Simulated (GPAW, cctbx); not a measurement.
# MgTe: deformation density and structure factors from DFT

Question: by how much does bonding change the X-ray structure factors of MgTe, and what does a routine refinement make of it?

The structure was built from the wurtzite structure type, with a starting volume within about 10 % of a database entry's, and then relaxed; it need not be the stable form. All numbers below are calculated.

**1. Relax the structure**

The density hangs on the geometry, so cell and atoms are relaxed first, with the symmetry held. The cutoff is set higher than for the density because stress converges slowly with plane waves.

Settings: GPAW 26.7.0, PBE, 570 eV, 5×5×3 k-points (along the axes of the calculation cell), Fermi–Dirac width 0.1 eV, BFGS to 0.03 eV/Å.

```text
cell
1.0
     4.347429381    0.000000000    0.000000000
    -2.173714691    3.764984285    0.000000000
     0.000000000    0.000000000    7.120027102
Mg Te
2 2
Direct
0.333333333 0.666666667 0.000000000
0.666666667 0.333333333 0.500000000
0.333333333 0.666666667 0.377000000
0.666666667 0.333333333 0.877000000
```

```console
$ OMP_NUM_THREADS=1 mpirun -n 4 gpaw python run.py > gpaw.log
```

```text
BFGS:    0      -12.700440        1.522409
BFGS:    1      -12.788650        1.348599
BFGS:    2      -13.139244        0.345527
BFGS:    3      -13.166190        0.084800
BFGS:    4      -13.167314        0.056242
BFGS:    5      -13.167602        0.045436
BFGS:    6      -13.168009        0.015679
cell  4.6047 4.6047 7.5080  90.00 90.00 120.00
volume 137.864 A^3, largest force 0.014 eV/A, largest stress 0.07 GPa
```

The cell moved far, while the k-mesh and basis were chosen for the start, so the final shape may be somewhat biased.

After 6 steps the volume has changed by +18.3 % and the energy by -0.468 eV; the largest stress left is 0.07 GPa. It took 68 s on 4 cores of Arm Neoverse N1 (shared host), peak memory 0.92 GiB.

Relaxed structure: P6_3mc (no. 186), a = 4.6047 Å, b = 4.6047 Å, c = 7.5080 Å, α = 90.00°, β = 90.00°, γ = 120.00°.

```csv
atom,mult.,x,y,z
Te1,2,1/3,2/3,0.3763
Mg1,2,1/3,2/3,0.0007
```

**2. Density and charge transfer**

X-rays see the whole electron density, so the PAW density is rebuilt with its core regions. Subtracting spherical free atoms from the same code cancels the cores and leaves the deformation density Δρ, the part due to bonding.

Settings: PBE, 450 eV, 6×6×3 k-points (along the axes of the calculation cell), Fermi–Dirac width 0.1 eV; primitive cell of 4 atoms.

```console
$ OMP_NUM_THREADS=1 mpirun -n 4 gpaw python run.py > gpaw.log
```

```text
|iter:   1|       0s |  -13.380728 | +0.04 |       |
|iter:   2|       1s |  -13.329509 | -1.89 | -1.18 |
|iter:   3|       2s |  -13.108747 | -1.47 | -1.21 |
...
|iter:   7|       7s |  -13.124132c| -5.61 | -3.69 |
|iter:   8|       8s |  -13.124133c| -6.72 | -4.67c|
|iter:   9|       9s |  -13.124133c| -7.55c| -5.04c|
```

```text
grid (48, 48, 80)  electrons 128.000  moved by bonding 0.920 e
deformation density beyond 0.5 A of the nuclei: max 0.083, min -0.053 e/A^3
atom        x       y       z   Voronoi charge  moment
Te1    0.3333  0.6667  0.3763     -0.285       0.00
Te2    0.6667  0.3333  0.8763     -0.285       0.00
Mg3    0.3333  0.6667  0.0007      0.285       0.00
Mg4    0.6667  0.3333  0.5007      0.285       0.00
mean inner potential of superposed free atoms 11.073 V
total magnetic moment 0.000 muB
```

Deformation density in a plane through the shortest contact of the Te atom at the origin, in 0.01 e/Å³ (clipped at ±99); x from -1.6 to 4.4 Å, y from 2.4 down to -2.4 Å:

```text
 -2   .   .  -1  -5  -3  -2  -1  -1  -1  -1  -1   0   0  -1  -1
 -4  -3  -1  -2  -1  -1  -1  -1  -1  -1  -1  -1  -1   0   0  -1
 -2  -1   2   4   4   2   1   0  -1  -2  -2  -2  -1  -1   0   0
  0   2   6   8   6   3   2   1   0  -2  -4  -4  -2  -1  -1  -1
  0   2   5   5   1   0   2   3   1  -3  -5  -5  -4  -3  -2  -1
  0   1   0  -2   .  -3   3   6   3  -2   0   .   0  -5  -3  -2
  0   0  -2   .   .   .   2   8   5  -1   .   .   .  -5  -4  -2
  0   0   0  -3   .  -2   3   6   3  -2  -1   .   0  -4  -3  -2
  0   1   1   0  -1  -1   1   3   1  -2  -4  -2   0   0   0   0
  0   1   1   1   0   0   0   1   0  -1  -1   2   6   6   3   1
  0   0   0   1   0   0   0   0   0   0   1   5   8   7   3   2
  0   0   0   0   0   0   0   0   0   0   1   3   3  -2  -2   1
  0   0   0   0   0   0   0   0   0   0   0   0  -2   .   .  -1
```

Atoms in or within 0.15 Å of the plane: Te (0.0, 0.0), Mg (2.8, 0.0) Å. Dots mark points within about 0.45 Å of a nucleus; large values next to them are atomic features.

Te gains most (-0.28 e) and Mg loses most (+0.28 e), as electronegativity suggests. Such charges fall far short of formal ones, since overlapping free atoms already put density on their neighbours. Along the shortest contact from the Te atom at the map's origin, Te–Mg at 2.82 Å, Δρ is +0.07 e/Å³ at the midpoint and highest, +0.08, 1.18 Å from Te (points within 0.5 Å of a nucleus left out): a modest build-up. Point values carry grid noise of about 0.01 e/Å³. The run needed 9 iterations, 17 s.

**3. Structure factors**

The Fourier components of Δρ, added to those of the free atoms, give the static X-ray structure factors; the Mott–Bethe relation turns them into the Fourier components V of the potential that fast electrons feel.

```text
static structure factors of the conventional cell: F in electrons, V (Mott-Bethe) in volts
   h  k  l      d  |F| table  |F| free   |F| DFT   change   |V| free  |V| DFT  change %
   1  0  0  3.9878    56.454    56.512    56.680    0.168     3.959    3.870     -2.2
   0  0  2  3.7540    94.158    94.223    94.591    0.368     5.987    5.830     -2.6
   1  0  1  3.5218    67.793    67.818    68.145    0.327     3.710    3.584     -3.4
   1  0  2  2.7334    43.690    43.719    43.719    0.001     2.428    2.429      0.0
   1  1  0  2.3023    98.176    98.196    98.020   -0.176     5.252    5.283      0.6
   1  0  3  2.1198    79.081    79.091    78.895   -0.196     3.972    4.001      0.7
   2  0  0  1.9939    46.730    46.725    46.383   -0.341     2.283    2.328      2.0
   1  1  2  1.9626    78.651    78.675    78.423   -0.252     3.623    3.656      0.9
   2  0  1  1.9271    57.195    57.247    57.212   -0.036     2.412    2.415      0.1
   0  0  4  1.8770    59.897    59.975    59.821   -0.154     2.346    2.365      0.8
   2  0  2  1.7609    37.731    37.734    37.501   -0.233     1.624    1.648      1.5
   1  0  4  1.6983    28.846    28.877    28.820   -0.057     1.067    1.072      0.5
   2  0  3  1.5595    70.003    69.959    69.989    0.030     2.888    2.885     -0.1
   2  1  0  1.5072    41.574    41.540    41.633    0.093     1.696    1.689     -0.4
```

The largest X-ray change is +0.37 e on 002, 0.4 % of |F|. For electrons V goes as (Z − F)/g², so a change of F counts against Z − F, which is small at low angle and wherever the atoms' terms cancel: |V| of 101 moves by -3.4 % (3.71 to 3.58 V) against +0.5 % in |F|. The last three rows change by 0.09 e or less, against 0.37 e at the top: the effect is concentrated at low angle. The tabulated Hartree–Fock atoms differ from the free DFT atoms by up to 0.08 e, so the choice of reference atom matters too.

**4. Refining ordinary atoms against data with bonding**

Routine crystallography fits spherical atoms. To see the bias, intensities are simulated from tabulated atoms plus the DFT change ΔF, so that bonding alone can misfit (8550 reflections of the full sphere, merged to the counts below, to 0.4 Å, 0.5 % proportional noise plus counting noise, assumed isotropic U as listed, Δρ smeared by the mean U) and refined with cctbx over different ranges.

| range | data | R1 | GooF | U Te1 (true 0.008) | U Mg1 (true 0.0131) | largest shift (Å) | Δρ max, min (e/Å³) |
| --- | --- | --- | --- | --- | --- | --- | --- |
| all data | 903 | 0.0032 | 0.95 | 0.0080 | 0.0131 | 0.0005 | 0.12, -0.16 |
| low resolution, d > 0.84 | 118 | 0.0024 | 1.27 | 0.0080 | 0.0131 | 0.0010 | 0.05, -0.07 |
| high order, d < 0.75 | 744 | 0.0037 | 0.90 | 0.0080 | 0.0131 | 0.0003 | 0.10, -0.12 |
| occupancies free, d > 0.7 | 196 | 0.0023 | 1.12 | 0.0080 | 0.0132 | 0.0006 | 0.07, -0.08 |

With all data GooF is 0.95, so at this noise the bonding hardly shows; the top residual peak, near noise level, lies 1.33 Å from Te and 2.03 Å from Mg. No U is off by more than 3 s.u. at low resolution. With Te1 held at 1 and the scale free, the other occupancies refine to Mg1 1.000(0.003), within three s.u. of full.

**5. Answer**

Bonding moves 0.92 e in the primitive cell of MgTe and changes the structure factors of the conventional cell in the table above by at most 0.37 e (002, 0.4 %), and among reflections above 2 % of the strongest by up to 0.7 % (200). The shortest bond, Te–Mg, has Δρ = +0.07 e/Å³ at its midpoint. With all data GooF is 0.95, so at this noise the bonding hardly shows. Limits: static density, frozen cores, no spin–orbit coupling.

[Outputs are excerpts: Python notices, other lines and further rows are left out; steps that failed or that the build refused (PBEsol, TPSS) are not shown.]

[Logs are printed without paths, hosts, clocks, repeated set-up lines and the standing remarks that a program may print on its own settings, such as how far it seeks lower states.]
